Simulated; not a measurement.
## Ge wire along [111], 24 atoms a period, H-terminated: bands under strain

What gap, if any, does the Ge wire along [111], 24 atoms a period, H-terminated have, and how does it change under strain?

Main program and level: unnamed code; DFT PBE, plane waves, PAW; relaxation of a wire's period, in the first sound run; inputs show where later runs differ.

### Step 1. Starting point

The cell holds 50 atoms: 24 Ge and 26 H. Its edges and angles: a = 15.457 Å, b = 16.796 Å, c = 9.977 Å, α = 90.0°, β = 90.0°, γ = 90.0°. Vacuum lies along a and b. The structure's axis is c.

### Step 2. The relaxed wire

Band widths follow the bond lengths, so the wire is relaxed first. The atoms and the third cell vector are free; the box across stays fixed as vacuum. A Fermi-Dirac smearing is set since the result may be a metal. The pressure printed is a third of the stress's trace over the whole box, vacuum included; only the stress along the axis is relaxed.

input.yaml

```yaml
crystal:
  lattice:
    - [15.457, 0.0, 0.0]
    - [0.0, 16.796, 0.0]
    - [0.0, 0.0, 9.9766126516]
  atoms:
    - { symbol: Ge, position: [0.302370102, 0.640006995, 0.0] }
    - { symbol: Ge, position: [0.434120605, 0.43000073, 0.0] }
    - { symbol: Ge, position: [0.565871109, 0.640006995, 0.0] }
    - { symbol: Ge, position: [0.302370102, 0.640006995, 0.25] }
    - { symbol: Ge, position: [0.434120605, 0.43000073, 0.25] }
    - { symbol: Ge, position: [0.565871109, 0.640006995, 0.25] }
    - { symbol: Ge, position: [0.697621612, 0.43000073, 0.25] }
    - { symbol: H, position: [0.565871109, 0.272431238, 0.281211434] }
    - { symbol: H, position: [0.78002665, 0.613788608, 0.281211434] }
    - { symbol: H, position: [0.219965064, 0.596223293, 0.302121899] }
    - { symbol: H, position: [0.302370102, 0.727574398, 0.302121899] }
    - { symbol: H, position: [0.351715568, 0.386217028, 0.302121899] }
    - { symbol: H, position: [0.565871109, 0.727574398, 0.302121899] }
    - { symbol: H, position: [0.78002665, 0.386217028, 0.302121899] }
    - { symbol: Ge, position: [0.434120605, 0.570004907, 0.333333333] }
    - { symbol: Ge, position: [0.565871109, 0.359998641, 0.333333333] }
    - { symbol: Ge, position: [0.697621612, 0.570004907, 0.333333333] }
    - { symbol: Ge, position: [0.434120605, 0.570004907, 0.583333333] }
    - { symbol: Ge, position: [0.565871109, 0.359998641, 0.583333333] }
    - { symbol: Ge, position: [0.697621612, 0.570004907, 0.583333333] }
    - { symbol: H, position: [0.219965064, 0.54378652, 0.614544767] }
    - { symbol: H, position: [0.302370102, 0.412435415, 0.614544767] }
    - { symbol: H, position: [0.351715568, 0.333780255, 0.614544767] }
    - { symbol: H, position: [0.351715568, 0.753792785, 0.614544767] }
    - { symbol: H, position: [0.434120605, 0.20242915, 0.614544767] }
    - { symbol: H, position: [0.516525643, 0.753792785, 0.614544767] }
    - { symbol: H, position: [0.615216574, 0.753792785, 0.614544767] }
    - { symbol: H, position: [0.78002665, 0.753792785, 0.614544767] }
    - { symbol: H, position: [0.648276146, 0.31621494, 0.635455233] }
    - { symbol: H, position: [0.78002665, 0.526221205, 0.635455233] }
    - { symbol: Ge, position: [0.302370102, 0.500002818, 0.666666667] }
    - { symbol: Ge, position: [0.434120605, 0.289996553, 0.666666667] }
    - { symbol: Ge, position: [0.434120605, 0.710009083, 0.666666667] }
    - { symbol: Ge, position: [0.565871109, 0.500002818, 0.666666667] }
    - { symbol: Ge, position: [0.697621612, 0.710009083, 0.666666667] }
    - { symbol: Ge, position: [0.302370102, 0.500002818, 0.916666667] }
    - { symbol: Ge, position: [0.434120605, 0.289996553, 0.916666667] }
    - { symbol: Ge, position: [0.434120605, 0.710009083, 0.916666667] }
    - { symbol: Ge, position: [0.565871109, 0.500002818, 0.916666667] }
    - { symbol: Ge, position: [0.697621612, 0.710009083, 0.916666667] }
    - { symbol: H, position: [0.219965064, 0.683790697, 0.947878101] }
    - { symbol: H, position: [0.697621612, 0.342433327, 0.947878101] }
    - { symbol: H, position: [0.78002665, 0.473784431, 0.947878101] }
    - { symbol: H, position: [0.219965064, 0.456219117, 0.968788566] }
    - { symbol: H, position: [0.351715568, 0.246212851, 0.968788566] }
    - { symbol: H, position: [0.434120605, 0.797576487, 0.968788566] }
    - { symbol: H, position: [0.516525643, 0.246212851, 0.968788566] }
    - { symbol: H, position: [0.697621612, 0.797576487, 0.968788566] }
    - { symbol: H, position: [0.78002665, 0.666225382, 0.968788566] }
    - { symbol: Ge, position: [0.697621612, 0.43000073, 0.0] }
kpoints:
  mp_grid: { grid: [1, 1, 9] }
scf:
  occupations: { method: fermi_dirac, width: 0.05 }
hamiltonian:
  xc: pbe
relax:
  cell: { fix: [a, b, alpha, beta, gamma] }
  max_steps: 45
  f_tol: 0.03
```

Run with:

```bash
$ dft run input.yaml --threads 4 --pin off --max-ram 16384MiB --backend cpu --events-out ev --progress --plain --runs-dir out
```

Numbers of over 12 decimals in the logs are rounded to 6 here.

Log:

```text
Engine: dft, aarch64-unknown-linux-gnu
Pseudopotentials: kind: paw
Pseudopotential: Ge, paw, valence charge 14, recommended cutoff 420 eV (normal), Ge.paw
Pseudopotential: H, paw, valence charge 1, recommended cutoff 420 eV (normal), H.paw
Functional definition: PBE
  parameter kappa = 0.804
  parameter beta = 0.066725
  exchange = pbe_x(kappa = kappa, mu = beta*pi^2/3)
  correlation = pbe_c(beta = beta)
Crystal: 50 atoms, lattice volume = 2590.086 Å³
Basis set: ecut = 420 eV, 50631 PW (Γ), exchange–correlation on 216×240×144 points (8 copies of the dense FFT grid, shifted against one another)
Bands: 231, of which v1, the nominal top of the filled ones, is band 181 counted from 1 (180 counted from 0)
Symmetry: 1 space group operations
Space group: P1 (ITA 1), of the structure as read, at distance tolerance 1.4e-4 Å
k-points: 5 of 9 (time reversal used)
Non-local potential: Ge, projectors of the file, l = 0: 2, l = 1: 2, l = 2: 3, l = 3: 1
Non-local potential: H, projectors of the file, l = 0: 2, l = 1: 1
PAW form: soft (Blöchl's): semilocal exchange-correlation on the pseudo side does not see the compensation charge
PAW one-centre angular grid: Ge, 590 points (default); XC on 64 Gauss nodes
PAW one-centre angular grid: H, 110 points (default); XC on 64 Gauss nodes
Initial density: superposition of atomic densities (neutral atoms: chi_scale 0, normalization atom), corrected by the library's trained network
Initial wavefunctions: pseudopotential atomic-orbital guess
Functional: x = pbe(κ = 0.804, μ = 0.219515), c = pbe(β = 0.066725)
SCF iter   1: F=—  HF=-103486.139085 eV  |F-HF|=—  |Δ(HF+E_count)|=         —  Δρ=1.19e-3  dr2=5.93e-2  ethr=1.77e-3  ⟨swp⟩=6.6  Hψ=4726  notcnv=0  defer=54
preconditioner: auto → Resta (q_TF=auto, 1.965 Å⁻¹)  ε∞=1.4  [insulator: Δε(μ)=2.392 eV  Ē_g=21.590 eV  σ=0.050 eV  W_gap=1.00  n_scr=320 (ndim 8)  ℏωp=13.9 eV  f_vac=0.663  D(μ)=0.00/eV (n_scr^D=0)  ε∞_Penn≈1.4  vacuum switching on, ρ_ref=3.4e-2 e/Å³]
SCF iter   2: F=—  HF=-103486.147707 eV  |F-HF|=—  |Δ(HF+E_count)|=   8.62e-3  Δρ=5.32e-4  dr2=1.38e-2  ethr=1.64e-5  ⟨swp⟩=2.0  Hψ=2274  notcnv=0  defer=209
SCF iter   3: F=—  HF=-103486.152808 eV  |F-HF|=—  |Δ(HF+E_count)|=   5.10e-3  Δρ=2.61e-4  dr2=4.41e-3  ethr=3.80e-6  ⟨swp⟩=2.0  Hψ=1849  notcnv=0  defer=209
SCF iter   4: F=—  HF=-103486.154806 eV  |F-HF|=—  |Δ(HF+E_count)|=   2.00e-3  Δρ=1.00e-4  dr2=6.61e-4  ethr=1.22e-6  ⟨swp⟩=2.0  Hψ=1249  notcnv=0  defer=209
SCF iter   5: F=—  HF=-103486.154729 eV  |F-HF|=—  |Δ(HF+E_count)|=   7.72e-5  Δρ=4.25e-5  dr2=7.68e-5  ethr=1.83e-7  ⟨swp⟩=2.0  Hψ=1849  notcnv=0  defer=209
SCF iter   6: F=—  HF=-103486.155340 eV  |F-HF|=—  |Δ(HF+E_count)|=   6.10e-4  Δρ=1.34e-5  dr2=1.22e-5  ethr=2.12e-8  ⟨swp⟩=2.0  Hψ=1928  notcnv=0  defer=211
SCF iter   7: F=—  HF=-103486.155339 eV  |F-HF|=—  |Δ(HF+E_count)|=   8.44e-8  Δρ=6.23e-6  dr2=1.60e-6  ethr=3.36e-9  ⟨swp⟩=2.8  Hψ=1841  notcnv=0  defer=211
SCF iter   8: F=—  HF=-103486.155341 eV  |F-HF|=—  |Δ(HF+E_count)|=   1.28e-6  Δρ=2.48e-6  dr2=3.81e-7  ethr=4.42e-10  ⟨swp⟩=2.0  Hψ=1249  notcnv=0  defer=211
SCF iter   9: F=-103486.155341 eV  HF=-103486.155341 eV  |F-HF|=4.30e-8  |Δ(HF+E_count)|=   2.36e-7  Δρ=8.86e-7  dr2=3.38e-8  ethr=2.76e-11  ⟨swp⟩=4.0  Hψ=3281  notcnv=0
SCF 1 converged in 9 iterations: F = -103486.155341 eV  dr2 = 3.38e-8
  greatest PAW one-centre occupation: 0.998 electrons in one spin orbital (limit 2), on the Ge atom at site 32 (counted from 0), in its partial waves of l = 2
relax step   1: F+E_penalty+E_count = -103486.15534102 eV  Δ(F+E_penalty+E_count) = +0.000e0 eV  max|allowed force component| = 4.674e-1 eV/Å  Δτ_max = 0.0000 Å  P = -0.450 GPa  Ω = 2590.086 Å³  fix = [a, b, alpha, beta, gamma]  reactions: a -0.423, b -0.477 GPa; alpha -0.005, beta +0.009, gamma +0.049 GPa/rad  (9 SCF iters, dr2 threshold 1.00e-7 eV, accepted)
Crystal: 50 atoms, lattice volume = 2584.574 Å³
Basis set: ecut = 420 eV, 50571 PW (Γ), exchange–correlation on 216×240×144 points (8 copies of the dense FFT grid, shifted against one another)
Initial density: handed on by an earlier stage of this run
Initial wavefunctions: those handed on with the density
iter 1 solved again at ethr=1.39e-4 eV; its pass at ethr=3.10e-3 eV (dr2=5.04e-1 eV) is discarded
SCF iter   1: F=—  HF=-103486.594241 eV  |F-HF|=—  |Δ(HF+E_count)|=         —  Δρ=5.94e-3  dr2=5.16e-1  ethr=1.39e-4  ⟨swp⟩=6.6  Hψ=4801  notcnv=0  defer=1
preconditioner: auto → Resta (q_TF=auto, 1.966 Å⁻¹)  ε∞=1.4  [insulator: Δε(μ)=2.402 eV  Ē_g=21.720 eV  σ=0.050 eV  W_gap=1.00  n_scr=320 (ndim 8)  ℏωp=13.9 eV  f_vac=0.662  D(μ)=0.00/eV (n_scr^D=0)  ε∞_Penn≈1.4  vacuum switching on, ρ_ref=3.4e-2 e/Å³]
SCF iter   2: F=—  HF=-103486.516748 eV  |F-HF|=—  |Δ(HF+E_count)|=   7.75e-2  Δρ=2.79e-3  dr2=1.07e-1  ethr=1.39e-4  ⟨swp⟩=3.2  Hψ=1677  notcnv=0  defer=43
SCF iter   3: F=—  HF=-103486.518627 eV  |F-HF|=—  |Δ(HF+E_count)|=   1.88e-3  Δρ=7.22e-4  dr2=5.35e-2  ethr=2.95e-5  ⟨swp⟩=4.4  Hψ=1798  notcnv=0  defer=43
SCF iter   4: F=—  HF=-103486.506373 eV  |F-HF|=—  |Δ(HF+E_count)|=   1.23e-2  Δρ=1.77e-4  dr2=1.52e-3  ethr=1.48e-5  ⟨swp⟩=2.2  Hψ=1468  notcnv=0  defer=74
SCF iter   5: F=—  HF=-103486.506833 eV  |F-HF|=—  |Δ(HF+E_count)|=   4.59e-4  Δρ=7.12e-5  dr2=1.86e-4  ethr=4.21e-7  ⟨swp⟩=2.0  Hψ=2000  notcnv=0  defer=74
SCF iter   6: F=—  HF=-103486.506864 eV  |F-HF|=—  |Δ(HF+E_count)|=   3.15e-5  Δρ=2.44e-5  dr2=2.69e-5  ethr=5.14e-8  ⟨swp⟩=2.0  Hψ=1176  notcnv=0  defer=74
SCF iter   7: F=-103486.506868 eV  HF=-103486.506869 eV  |F-HF|=6.24e-7  |Δ(HF+E_count)|=   4.34e-6  Δρ=7.72e-6  dr2=2.60e-6  ethr=1.38e-9  ⟨swp⟩=4.0  Hψ=3290  notcnv=0
SCF 2 converged in 7 iterations: F = -103486.506868 eV  dr2 = 2.60e-6
relax step   2: F+E_penalty+E_count = -103486.50686790 eV  Δ(F+E_penalty+E_count) = -3.515e-1 eV  max|allowed force component| = 3.396e-1 eV/Å  Δτ_max = 0.1947 Å  P = -0.105 GPa  Ω = 2584.574 Å³  energy of the carried Pulay correction = +8.612e-4 eV  fix = [a, b, alpha, beta, gamma]  reactions: a -0.104, b -0.120 GPa; alpha -0.002, beta +0.003, gamma +0.016 GPa/rad  (7 SCF iters, dr2 threshold 5.00e-6 eV, accepted)
Crystal: 50 atoms, lattice volume = 2579.682 Å³
Basis set: ecut = 420 eV, 50455 PW (Γ), exchange–correlation on 216×240×144 points (8 copies of the dense FFT grid, shifted against one another)
iter 1 solved again at ethr=1.51e-5 eV; its pass at ethr=3.10e-3 eV (dr2=5.48e-2 eV) is discarded
SCF iter   1: F=—  HF=-103486.606690 eV  |F-HF|=—  |Δ(HF+E_count)|=         —  Δρ=1.86e-3  dr2=6.21e-2  ethr=1.51e-5  ⟨swp⟩=4.6  Hψ=4238  notcnv=0  defer=1
[...]
SCF converged after 6 iterations
Free energy (F): -103486.696435 eV
Harris-Foulkes:  -103486.696435 eV  (|F-HF|=4.07e-10)
Internal energy: -103486.696435 eV  (E = F + TS)
E sigma→0 (E₀):  -103486.696435 eV
Fermi energy:    -1.133698 eV
--- Per-component energies (eV) ---
  E_band       = -7055.423692
  E_kinetic    = 3003.402469
  E_local      = -197545.567394  (includes V_loc(G=0)·N_el)
  E_nonlocal   = 10104.990831
  E_hartree    = 93389.832630
  E_xc         = -2029.997469
  E_vxc        = -1828.888564  (∫ρ·V_xc dr)
  E_paw        = -48513.236376  (= ΣΔE_a)
  E_vpaw       = -7569.000475  (= ΣTr[D̂ρ^β])
  E_aug_tail   = -0.025602  (compensation charges beyond the density's cutoff)
  E_ewald      = 38103.904476
  E_smearing   = -0.000000  (= −TS)
  E_closure    = 0.000000  (closes the sum)
  Σ components = -103486.696435   (vs F -103486.696435, Δ=0.00e0)
--- Forces (eV/Å), atoms counted from 1 ---
  atom   1  Ge    -0.00438305     0.00270427    -0.01533944
  atom   2  Ge    -0.00762738    -0.00001341     0.00309430
  atom   3  Ge    -0.00380984     0.00674773     0.00303848
  atom   4  Ge     0.00490168    -0.00296385     0.00414549
  atom   5  Ge     0.00451487     0.00037682    -0.00352647
  atom   6  Ge     0.00198499    -0.00414661    -0.00354470
  atom   7  Ge    -0.00048061     0.00035563     0.00073316
  atom   8  H     -0.00030171    -0.00222405    -0.00043203
  atom   9  H      0.00176968     0.00131202    -0.00037728
  atom  10  H     -0.00117378     0.00020373    -0.00214515
  atom  11  H     -0.00074194     0.00092257    -0.00215748
  atom  12  H      0.00087342     0.00070225     0.00110784
  atom  13  H     -0.00023506    -0.00110865     0.00113750
  atom  14  H      0.00088597    -0.00056226     0.00008210
  atom  15  Ge     0.00430703    -0.00236155     0.00461342
  atom  16  Ge    -0.00149842     0.00098792     0.00509394
  atom  17  Ge    -0.00167329     0.00085972     0.00503517
  atom  18  Ge     0.00178923    -0.00108104     0.00392258
  atom  19  Ge    -0.00214575     0.00186504     0.00372363
  atom  20  Ge    -0.00261838     0.00095568     0.00369438
  atom  21  H     -0.00014651    -0.00824784    -0.00120495
  atom  22  H      0.00361471     0.01546504     0.00509712
  atom  23  H      0.00072802    -0.00650041    -0.00114565
  atom  24  H      0.00690518     0.00427162    -0.00133508
  atom  25  H     -0.00276473    -0.00591503    -0.00266969
  atom  26  H     -0.01153021    -0.01077390     0.00496692
  atom  27  H      0.00593564     0.00264833    -0.00116439
  atom  28  H      0.00378692     0.00531853    -0.00272117
  atom  29  H     -0.00139706    -0.00208115     0.00071504
  atom  30  H      0.00108494     0.00223102     0.00075974
  atom  31  Ge    -0.00211630     0.00465111     0.00200612
  atom  32  Ge     0.00280903     0.00858313     0.00309473
  atom  33  Ge    -0.00501517    -0.00056794     0.00222907
  atom  34  Ge    -0.00143616     0.00087539    -0.01246922
  atom  35  Ge    -0.00603801    -0.00665067     0.00315587
  atom  36  Ge     0.00512324    -0.00140167     0.00004633
  atom  37  Ge     0.00150989     0.00086420    -0.00354843
  atom  38  Ge     0.00391900    -0.00400750     0.00014560
  atom  39  Ge     0.00202766    -0.00106867    -0.00261392
  atom  40  Ge     0.00004404    -0.00182115    -0.00344148
  atom  41  H     -0.00177540     0.00090862    -0.00000766
  atom  42  H     -0.00033296    -0.00155675    -0.00131847
  atom  43  H      0.00114646     0.00106866    -0.00130730
  atom  44  H      0.00112129     0.00071855     0.00043845
  atom  45  H      0.00025126     0.00121101    -0.00046178
  atom  46  H     -0.00013412    -0.00127039     0.00042780
  atom  47  H     -0.00088069     0.00017520    -0.00076813
  atom  48  H     -0.00096117    -0.00086358    -0.00047475
  atom  49  H     -0.00055639     0.00068708    -0.00084050
  atom  50  Ge     0.00074133    -0.00048366     0.00251158
  max |Σ_I F_I| component: 1.38e-6 eV/Å
--- Stress (GPa, compression-positive) ---
       -0.003364      -0.000873       0.001741
       -0.000873      -0.002498      -0.000973
        0.001741      -0.000973      -0.003698
  P = ⅓ Tr σ = -0.0032 GPa (-0.032 kbar)
--- Relaxed structure (9 steps of the walk, 9 accepted, 1 SCFs on fresh bases) ---
  F+E_penalty+E_count = -103486.69643544 eV   max|allowed force component| = 1.547e-2 eV/Å   (the final SCF, on the basis selected at the relaxed cell)
  cell:  # Å, volume = 2580.8870 Å³
    - [15.457, 0, 0]
    - [0, 16.796, 0]
    - [0, 0, 9.941180]
  atoms:
    - { symbol: Ge, position: [0.303237, 0.639546, -5.560009610017865e-6] }
    - { symbol: Ge, position: [0.431865, 0.431948, -0.00304625] }
    - { symbol: Ge, position: [0.562921, 0.640834, -0.00304635] }
    - { symbol: Ge, position: [0.301483, 0.640474, 0.246072] }
    - { symbol: Ge, position: [0.433068, 0.433835, 0.245990] }
    - { symbol: Ge, position: [0.561742, 0.638931, 0.245991] }
    - { symbol: Ge, position: [0.691098, 0.433466, 0.246003] }
    - { symbol: H, position: [0.561890, 0.277870, 0.280576] }
    - { symbol: H, position: [0.772922, 0.614245, 0.280561] }
    - { symbol: H, position: [0.219114, 0.598393, 0.298816] }
    - { symbol: H, position: [0.299879, 0.727158, 0.298821] }
    - { symbol: H, position: [0.350782, 0.390057, 0.297482] }
    - { symbol: H, position: [0.561802, 0.726401, 0.297482] }
    - { symbol: H, position: [0.773006, 0.389942, 0.298958] }
    - { symbol: Ge, position: [0.430713, 0.571817, 0.330890] }
    - { symbol: Ge, position: [0.562173, 0.365210, 0.332376] }
    - { symbol: Ge, position: [0.690876, 0.570346, 0.332377] }
    - { symbol: Ge, position: [0.430455, 0.571950, 0.580431] }
    - { symbol: Ge, position: [0.565025, 0.364612, 0.580127] }
    - { symbol: Ge, position: [0.692863, 0.568381, 0.580130] }
    - { symbol: H, position: [0.219487, 0.558575, 0.623506] }
    - { symbol: H, position: [0.286755, 0.423758, 0.606693] }
    - { symbol: H, position: [0.365297, 0.298370, 0.607593] }
    - { symbol: H, position: [0.337525, 0.746755, 0.623553] }
    - { symbol: H, position: [0.474483, 0.190910, 0.641526] }
    - { symbol: H, position: [0.498020, 0.760585, 0.606677] }
    - { symbol: H, position: [0.655259, 0.760662, 0.607617] }
    - { symbol: H, position: [0.811003, 0.727446, 0.641458] }
    - { symbol: H, position: [0.653803, 0.329731, 0.624301] }
    - { symbol: H, position: [0.770080, 0.515071, 0.624317] }
    - { symbol: Ge, position: [0.298520, 0.507999, 0.666972] }
    - { symbol: Ge, position: [0.452568, 0.278572, 0.675376] }
    - { symbol: Ge, position: [0.424651, 0.709071, 0.666976] }
    - { symbol: Ge, position: [0.560740, 0.502733, 0.665026] }
    - { symbol: Ge, position: [0.717576, 0.701036, 0.675359] }
    - { symbol: Ge, position: [0.302800, 0.502555, 0.913756] }
    - { symbol: Ge, position: [0.437001, 0.292869, 0.919202] }
    - { symbol: Ge, position: [0.431939, 0.708386, 0.913755] }
    - { symbol: Ge, position: [0.562006, 0.502060, 0.914412] }
    - { symbol: Ge, position: [0.696372, 0.706280, 0.919194] }
    - { symbol: H, position: [0.221601, 0.682938, 0.945267] }
    - { symbol: H, position: [0.693317, 0.346551, 0.946252] }
    - { symbol: H, position: [0.774003, 0.475174, 0.946261] }
    - { symbol: H, position: [0.220709, 0.459049, 0.966476] }
    - { symbol: H, position: [0.354785, 0.248443, 0.967034] }
    - { symbol: H, position: [0.431829, 0.795565, 0.966464] }
    - { symbol: H, position: [0.515298, 0.252195, 0.987580] }
    - { symbol: H, position: [0.697084, 0.794014, 0.967049] }
    - { symbol: H, position: [0.773797, 0.664201, 0.987553] }
    - { symbol: Ge, position: [0.691571, 0.433220, -0.000854753] }
```

Wall time 16 min (4 threads of Arm Neoverse V1, shared host); peak memory 9.3 GiB.

Relaxation path:

| step | energy less that of the first step (eV) | largest force component (eV/Å) | pressure (GPa) | volume (Å³) |
| --- | --- | --- | --- | --- |
| 1 | 0.0000 | 0.4674 | -0.45 | 2590.09 |
| 2 | -0.3515 | 0.3396 | -0.11 | 2584.57 |
| 3 | -0.4399 | 0.1303 | -0.03 | 2579.68 |
| 4 | -0.4984 | 0.0684 | -0.02 | 2578.36 |
| 5 | -0.5128 | 0.1366 | 0.01 | 2579.83 |
| 6 | -0.5365 | 0.0513 | 0.00 | 2580.86 |
| 7 | -0.5404 | 0.0096 | 0.00 | 2580.73 |
| 8 | -0.5415 | 0.0121 | 0.00 | 2580.73 |
| 9 | -0.5424 | 0.0155 | 0.00 | 2580.89 |
| 10* | -0.5411 | 0.0155 | 0.00 | 2580.89 |

Relaxation steps marked * repeat the geometry before them on a plane-wave basis chosen anew for their cell, so energy and pressure can jump there.

```
cell as run  before  after  change
      c (Å)   9.977  9.941  -0.4 %
```

The atoms that moved most (Å, along periodic axes as changes of fractional coordinates times the final cell, across vacuum about the mean position):

```
atom      dx      dy      dz  length
 H25   0.624  -0.193   0.268   0.706
 H28   0.479  -0.443   0.268   0.705
 H23   0.210  -0.595  -0.069   0.634
 H27   0.619   0.115  -0.069   0.633
Ge32   0.285  -0.192   0.087   0.354
Ge35   0.308  -0.151   0.086   0.354
 H26  -0.286   0.114  -0.078   0.318
 H22  -0.241   0.190  -0.078   0.317
```

Numbers from this step:

| Property | Result |
| --- | --- |
| cell length along the wire | 9.941 Å |

The cell's length comes to 9.941 Å with spin left out.

[end of part 1 of 3]

[Logs are printed without paths, hosts, clocks, repeated set-up lines and the standing remarks that a program may print on its own settings, such as how far it seeks lower states.]

[Hosts, paths, dates, database ids (printed as entryN), source tags and the programs' standing remarks are cut or masked in the printed files.]
